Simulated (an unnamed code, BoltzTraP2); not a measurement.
## Band extrema and thermoelectric coefficients of LuGaAs2 (invented, CuAu-ordered zincblende type)

How do electrons and holes move in LuGaAs2 (invented, CuAu-ordered zincblende type)? Find the band edges, their curvature and the transport coefficients against doping.

Calculated with the unnamed code; DFT PBEsol, scalar-relativistic, plane waves, PAW.

Report form: the programs' logs are mostly left out.

### 1. Set-up

It takes space group P-4m2 (No. 115, tetragonal). Conventional cell: a = 4.515 Å, b = 4.515 Å, c = 6.385 Å, α = 90.00°, β = 90.00°, γ = 90.00°. Nearest to Ga lie 4 As at 2.77 Å. Lu has 4 As at 2.77 Å nearest. Nearest to As lie 2 Ga at 2.77 Å and 2 Lu at 2.77 Å. Farther neighbours are not listed.

### 2. A first look on a coarse mesh

A coarse mesh with broad smearing shows cheaply whether there is a gap and how far the cell is from rest. The later settings follow from it.

Input file input.yaml:

```yaml
crystal:
  lattice:
    - [4.51523, 0.0, 0.0]
    - [0.0, 4.51523, 0.0]
    - [0.0, 0.0, 6.38549]
  atoms:
    - { symbol: Ga, position: [0.0, 0.0, 0.0] }
    - { symbol: Lu, position: [0.5, 0.5, 0.5] }
    - { symbol: As, position: [0.0, 0.5, 0.25] }
    - { symbol: As, position: [0.5, 0.0, 0.75] }
kpoints:
  mp_grid: { grid: [4, 4, 4] }
hamiltonian:
  xc: pbesol
scf:
  occupations: { method: gaussian, width: 0.1 }
output:
  forces: true
  stress: true
  eigenvalues: true
```

Run with:

```bash
$ dft run input.yaml --threads 2 --pin off --max-ram 5120MiB --backend cpu --events-out ev --progress --plain --runs-dir out
```

It took 1.7 s on 2 threads of AMD EPYC 9R45, shared host; peak memory 0.47 GiB.

This step gave:

- free energy: -27981.7765 eV
- energy at zero smearing: -27981.7751 eV
- smearing term TS: 0.002707 eV
- pressure: -6.177 GPa
- energy per atom: -6995.4438 eV
- volume per atom: 32.55 Å³
- gap on the ground-state mesh: 0 eV

Force by atom:

```tsv
atom	x (eV/Å)	y (eV/Å)	z (eV/Å)	size
Ga1	0.000	0.000	0.000	0.000
Lu2	0.000	0.000	0.000	0.000
As3	0.000	0.000	-0.822	0.822
As4	0.000	0.000	0.822	0.822
```

The cell starts stretched (-6.2 GPa), and the mesh shows no gap.

### 3. Rough relaxation

The start is far from rest, so a rough relaxation on the coarse mesh comes first.

Changes to input.yaml since step 2:

```diff
@@ -20 +20,6 @@
   eigenvalues: true
+relax:
+  adjacent_minimum: "off"
+  f_tol: 0.05
+  max_steps: 80
+  cell: { stress_tol: 0.5 }
```

The job ended after 12 s (2 threads; peak memory 0.5 GiB).

Step by step:

```tsv
step	energy less that of the first step (eV)	largest force component (eV/Å)	pressure (GPa)	volume (Å³)
1	0.0000	0.8217	-6.18	130.18
2	-0.6448	0.0423	-2.56	113.41
3	-0.6321	0.4654	3.81	101.93
4	-0.7041	0.0591	-0.46	108.58
5	-0.7100	0.0358	0.15	107.30
6*	-0.7070	0.0361	0.14	107.30
```

Relaxation steps marked * repeat the geometry before them on a plane-wave basis chosen anew for their cell, so energy and pressure can jump there. Relaxation step 3 was tried and not accepted.

Forces are held to the 8 operations that the run works with; a distortion that breaks them can't arise in this run.

```tsv
conventional cell, symmetrised	before	after	change
a (Å)	4.515	4.176	-7.5 %
b (Å)	4.515	4.176	-7.5 %
c (Å)	6.385	6.153	-3.6 %
volume (Å³/atom)	32.55	26.83	-17.6 %
```

The atoms that moved most (Å, as changes of fractional coordinates times the final cell):

```tsv
atom	dx	dy	dz	length
As3	0.000	0.000	-0.167	0.167
As4	0.000	0.000	0.167	0.167
```

Final coordinates:

```xyz
4
Lattice="4.1762 0.0000 0.0000 0.0000 4.1762 0.0000 0.0000 0.0000 6.1525" Properties=species:S:1:pos:R:3 pbc="T T T"
Ga    0.0000    0.0000    0.0000
Lu    2.0881    2.0881    3.0763
As    0.0000    2.0881    1.3709
As    2.0881    0.0000    4.7817
```

A gap read on the k-mesh alone can miss the band edges.

Numbers from this step:

- free energy: -27982.4835 eV
- energy at zero smearing: -27982.4826 eV
- smearing term TS: 0.001909 eV
- pressure: 0.1378 GPa
- energy per atom: -6995.6206 eV
- volume per atom: 26.83 Å³
- VBM k: 0, 0, -0.5
- CBM k: 0, 0, 0
- gap on the ground-state mesh: 0.1014 eV
- direct gap on the ground-state mesh: 0.6695 eV

The relaxation ends with a largest force component of 0.036 eV/Å and a pressure of 0.14 GPa.

### 4. Relaxation

Gaps and masses hang on the geometry, which is therefore relaxed at this level first.

Input file input.yaml:

```yaml
crystal:
  lattice:
    - [4.1762038476, 0.0, 0.0]
    - [0.0, 4.1762038476, 0.0]
    - [0.0, 0.0, 6.1525354785]
  atoms:
    - { symbol: Ga, position: [0.0, 0.0, 0.0] }
    - { symbol: Lu, position: [0.5, 0.5, 0.5] }
    - { symbol: As, position: [0.0, 0.5, 0.2228146584] }
    - { symbol: As, position: [0.5, 0.0, 0.7771853416] }
kpoints:
  mp_grid: { grid: [8, 8, 6] }
hamiltonian:
  xc: pbesol
scf:
  occupations: { method: gaussian, width: 0.01 }
output:
  forces: true
  stress: true
  eigenvalues: true
relax:
  adjacent_minimum: "off"
  f_tol: 0.005
  max_steps: 80
  cell: { stress_tol: 0.05 }
```

The job ended after 28 s (2 threads; peak memory 0.6 GiB).

The steps of the relaxation:

```tsv
step	energy less that of the first step (eV)	largest force component (eV/Å)	pressure (GPa)	volume (Å³)
1	0.0000	0.0412	0.05	107.30
2	-0.0015	0.0320	-0.20	107.56
3	-0.0019	0.0171	0.00	107.19
4	-0.0019	0.0063	0.03	107.14
5	-0.0019	0.0000	0.00	107.19
6*	-0.0019	0.0000	0.00	107.19
```

Relaxation steps marked * repeat the geometry before them on a plane-wave basis chosen anew for their cell, so energy and pressure can jump there.

Forces are held to the 8 operations that the run works with; a distortion that breaks them can't arise in this run.

```tsv
conventional cell, symmetrised	before	after	change
a (Å)	4.176	4.155	-0.5 %
b (Å)	4.176	4.155	-0.5 %
c (Å)	6.153	6.209	+0.9 %
volume (Å³/atom)	26.83	26.80	-0.1 %
```

Final coordinates:

```xyz
4
Lattice="4.1551 0.0000 0.0000 0.0000 4.1551 0.0000 0.0000 0.0000 6.2085" Properties=species:S:1:pos:R:3 pbc="T T T"
Ga    0.0000    0.0000    0.0000
Lu    2.0775    2.0775    3.1043
As    0.0000    2.0775    1.3788
As    2.0775    0.0000    4.8297
```

Numbers from this step:

```
free energy                         : -27982.5488 eV
pressure                            : -2.27e-4 GPa
energy per atom                     : -6995.6372 eV
volume per atom                     : 26.80 Å³
gap on the ground-state mesh        : 0.08151 eV
direct gap on the ground-state mesh : 0.6459 eV
```

The relaxation ends with a largest force component of 2.2e-5 eV/Å and a pressure of 0.00 GPa.

### 5. Tighter thresholds

The runs that follow take small differences, which need a base closer to rest than an ordinary relaxation gives.

input.yaml, the sections that differ from step 4:

```yaml
crystal:
  lattice:
    - [4.1550988936, 0.0, 0.0]
    - [0.0, 4.1550988936, 0.0]
    - [0.0, 0.0, 6.2085307493]
  atoms:
    - { symbol: Ga, position: [0.0, 0.0, 0.0] }
    - { symbol: Lu, position: [0.5, 0.5, 0.5] }
    - { symbol: As, position: [0.0, 0.5, 0.2220809554] }
    - { symbol: As, position: [0.5, 0.0, 0.7779190446] }
relax:
  adjacent_minimum: "off"
  f_tol: 0.001
  max_steps: 60
  cell: { stress_tol: 0.01 }
# kpoints, hamiltonian, scf, output: as in step 4
```

Run time: 9.4 s. Hardware: 2 threads; peak memory 0.56 GiB; 18 s of CPU time.

Little changed from the start: no atom moved by 0.005 Å and no cell edge by 0.1 %.

### 6. Band mesh and path

Transport needs the bands over the whole zone. They are solved at fixed density on 14×14×10 points, with empty bands.

input.yaml, the sections that differ from step 5:

```yaml
kpoints:
  mp_grid: { grid: [8, 8, 6] }
  band_path:
    path:
      - [[0.0, 0.0, 0.0], [0.0, 0.5, 0.0], [0.5, 0.5, 0.0], [0.0, 0.0, 0.0], [0.0, 0.0, 0.5], [0.0, 0.5, 0.5], [0.5, 0.5, 0.5], [0.0, 0.0, 0.5]]
      - [[0.0, 0.5, 0.0], [0.0, 0.5, 0.5]]
      - [[0.5, 0.5, 0.0], [0.5, 0.5, 0.5]]
    npoints: 8
scf:
  occupations: { method: gaussian, width: 0.01 }
  n_extra_bands: 10
output:
  eigenvalues: true
  boltztrap: { nscf_kmesh: [14, 14, 10] }
checkpoint:
  read: start.run
  write: ck
  compress: false
  write_wavefunctions: false
  write_every: 100000
# crystal, hamiltonian: as in step 5
# relax: removed
```

It took 15 s on 2 threads; peak memory 0.79 GiB.

The electronic bands at the labelled points (eV, zero at the Fermi level of the run; v1 is the highest filled band, c1 the lowest empty one):

```tsv
point	v4	v3	v2	v1	c1	c2	c3	c4
Γ	-1.60	-0.99	-0.63	-0.63	0.04	1.30	2.87	3.80
halfway	-1.75	-1.43	-1.10	-0.54	1.07	2.81	3.35	3.44
X	-2.13	-1.74	-1.22	-0.47	1.93	2.31	3.08	3.20
halfway	-2.38	-2.04	-1.67	-0.55	1.05	1.55	2.42	4.14
M	-2.36	-1.91	-1.91	-0.49	0.15	1.64	1.64	3.90
halfway	-2.53	-2.13	-1.18	-0.60	1.80	2.07	2.33	4.09
Γ	-1.60	-0.99	-0.63	-0.63	0.04	1.30	2.87	3.80
halfway	-1.78	-1.69	-0.32	-0.32	0.69	1.61	3.20	3.80
Z	-1.91	-1.91	-0.04	-0.04	1.56	2.17	2.64	2.90
halfway	-1.60	-1.33	-0.82	-0.22	1.09	2.70	3.04	3.10
R	-1.21	-1.12	-0.91	-0.54	0.93	2.49	2.99	3.97
halfway	-2.87	-1.37	-1.36	-0.97	1.74	2.60	2.61	3.68
A	-2.16	-1.94	-1.94	-1.73	1.94	1.94	2.58	4.11
halfway	-2.43	-1.80	-0.94	-0.53	1.72	2.24	2.75	4.30
Z	-1.91	-1.91	-0.04	-0.04	1.56	2.17	2.64	2.90
jump to X	-2.13	-1.74	-1.22	-0.47	1.93	2.31	3.08	3.20
halfway	-1.50	-1.38	-1.18	-0.51	1.39	2.60	2.79	3.58
R	-1.21	-1.12	-0.91	-0.54	0.93	2.49	2.99	3.97
jump to M	-2.36	-1.91	-1.91	-0.49	0.15	1.64	1.64	3.90
halfway	-2.68	-1.93	-1.93	-0.99	1.16	1.79	1.79	4.01
A	-2.16	-1.94	-1.94	-1.73	1.94	1.94	2.58	4.11
```

On this path the gap is indirect, 0.08 eV, with the valence top at Z and the conduction bottom at Γ. The least direct gap is 0.65 eV.

### 7. Locating the extrema

An extremum need not lie on a mesh point. Small steps around each candidate give slope and curvature, and a Newton step moves towards the true extremum.

input.yaml, the sections that differ from step 6:

```yaml
kpoints:
  mp_grid: { grid: [8, 8, 6] }
output:
  eigenvalues: true
  eigenstates:
    kpoints:
      - [0.0, 0.357142857, -0.5]
      - [0.03346282, 0.357142857, -0.5]
      - [0.0, 0.390605677, -0.5]
      - [0.0, 0.357142857, -0.45]
      - [0.023661787, 0.380804644, -0.5]
      - [0.023661787, 0.33348107, -0.5]
      - [0.023661787, 0.357142857, -0.464644661]
      - [0.023661787, 0.357142857, -0.535355339]
      - [0.0, 0.380804644, -0.464644661]
      - [0.0, 0.380804644, -0.535355339]
      - [-0.03346282, 0.357142857, -0.5]
      - [0.0, 0.323680038, -0.5]
      - [0.0, 0.357142857, -0.55]
      - [-0.023661787, 0.33348107, -0.5]
      - [-0.023661787, 0.380804644, -0.5]
      - [-0.023661787, 0.357142857, -0.535355339]
      - [-0.023661787, 0.357142857, -0.464644661]
      - [0.0, 0.33348107, -0.535355339]
      - [0.0, 0.33348107, -0.464644661]
# crystal, hamiltonian, scf, checkpoint: as in step 6
```

Elapsed: 4.5 s, on 2 threads; peak memory 0.56 GiB.

### 8. Search between mesh points

input.yaml, the sections that differ from step 7:

```yaml
output:
  eigenvalues: true
  eigenstates:
    kpoints:
      - [0.0, 0.376404402, -0.5]
      - [0.011154273, 0.376404402, -0.5]
      - [0.0, 0.387558675, -0.5]
      - [0.0, 0.376404402, -0.483333333]
      - [0.007887262, 0.384291664, -0.5]
      - [0.007887262, 0.368517139, -0.5]
      - [0.007887262, 0.376404402, -0.488214887]
      - [0.007887262, 0.376404402, -0.511785113]
      - [0.0, 0.384291664, -0.488214887]
      - [0.0, 0.384291664, -0.511785113]
      - [-0.011154273, 0.376404402, -0.5]
      - [0.0, 0.365250128, -0.5]
      - [0.0, 0.376404402, -0.516666667]
      - [-0.007887262, 0.368517139, -0.5]
      - [-0.007887262, 0.384291664, -0.5]
      - [-0.007887262, 0.376404402, -0.511785113]
      - [-0.007887262, 0.376404402, -0.488214887]
      - [0.0, 0.368517139, -0.511785113]
      - [0.0, 0.368517139, -0.488214887]
# crystal, kpoints, hamiltonian, scf, checkpoint: as in step 7
```

Wall time 4.6 s (2 threads); peak memory 0.56 GiB.

### 9. Curvature at the band edges

Central differences along 13 directions give the curvature at each extremum. Two step lengths are used, which the caption names.

input.yaml, the sections that differ from step 8:

```yaml
output:
  eigenvalues: true
  eigenstates:
    kpoints:
      - [0.0, 0.0, 0.0]
      - [0.005290436, 0.0, 0.0]
      - [0.0, 0.005290436, 0.0]
      - [0.0, 0.0, 0.007904947]
      - [0.003740903, 0.003740903, 0.0]
      - [0.003740903, -0.003740903, 0.0]
      - [0.003740903, 0.0, 0.005589642]
      - [0.003740903, 0.0, -0.005589642]
      [... 257 more points cut here ...]
# crystal, kpoints, hamiltonian, scf, checkpoint: as in step 8
```

Wall time 16 s (2 threads); peak memory 0.87 GiB.

Numbers from this step:

```
gap                             : 0.0815 eV
least direct gap at the extrema : 0.6459 eV
```

Principal masses from central differences at 0.008 and 0.03 1/Å; none where several bands meet, where no mass tensor could be fitted or where the gap at the point is too small for a parabola. Band extrema:

```tsv
band	point	k1	k2	k3	valleys in the zone	degeneracy	E - E_VBM (eV)	direct gap there (eV)	m1 (m_e)	m2 (m_e)	m3 (m_e)	DOS mass of one valley (m_e)	conductivity mass (m_e)	non-parabolicity (1/eV)
conduction	Γ	0	0	0	1	1	0.0815	0.6659	0.0982	0.0982	0.234	0.131	0.122	1.2
conduction	M	-0.5	-0.5	0	1	1	0.1954	0.6459	0.191	0.625	0.625	0.421	0.355	-
conduction	(0,0.38,-0.5)	0	0.3785	-0.5	4	1	0.9326	1.308	0.144	0.372	0.959	0.372	0.281	-
valence	Z	0	0	-0.5	1	2	0	1.598	-	-	-	-	-	-
valence	X	0	-0.5	0	2	1	-0.4279	2.398	2.16	5.17	6.97	4.27	3.75	-
```

Cartesian directions of the cell. Directional masses, by row:

```tsv
band	point	branch from the edge	offset from the edge (eV)	m along 100 (m_e)	m along 010 (m_e)	m along 001 (m_e)	m along 110 (m_e)	m along 101 (m_e)	m along 011 (m_e)	m along 111 (m_e)
conduction	Γ	1	0	0.0983	0.0983	0.234	0.0981	0.138	0.138	0.122
conduction	M	1	0	0.624	0.624	0.191	0.624	0.292	0.292	0.356
conduction	(0,0.38,-0.5)	1	0	0.144	0.963	0.372	0.251	0.208	0.536	0.281
valence	Z	1	0	2.9	2.9	0.72	1.56	1.15	1.15	1.12
valence	Z	2	0	0.311	0.311	0.72	0.343	0.435	0.435	0.416
valence	X	1	0	2.17	6.94	5.15	3.29	3.04	5.99	3.75
```

The refined gap is 0.082 eV, within a few meV of the value on the ground-state mesh. Spin–orbit coupling is left out, and with these heavy atoms it can move the edges and change the masses.

(Part 1 of 2 ends here.)

[Launcher and loader lines and one remark on files are left out of these logs.]

[Logs are printed without paths, hosts, clocks, repeated set-up lines and the standing remarks that a program may print on its own settings, such as how far it seeks lower states.]

[Hosts, paths, dates, database ids (printed as entryN), source tags and the programs' standing remarks are cut or masked in the printed files.]
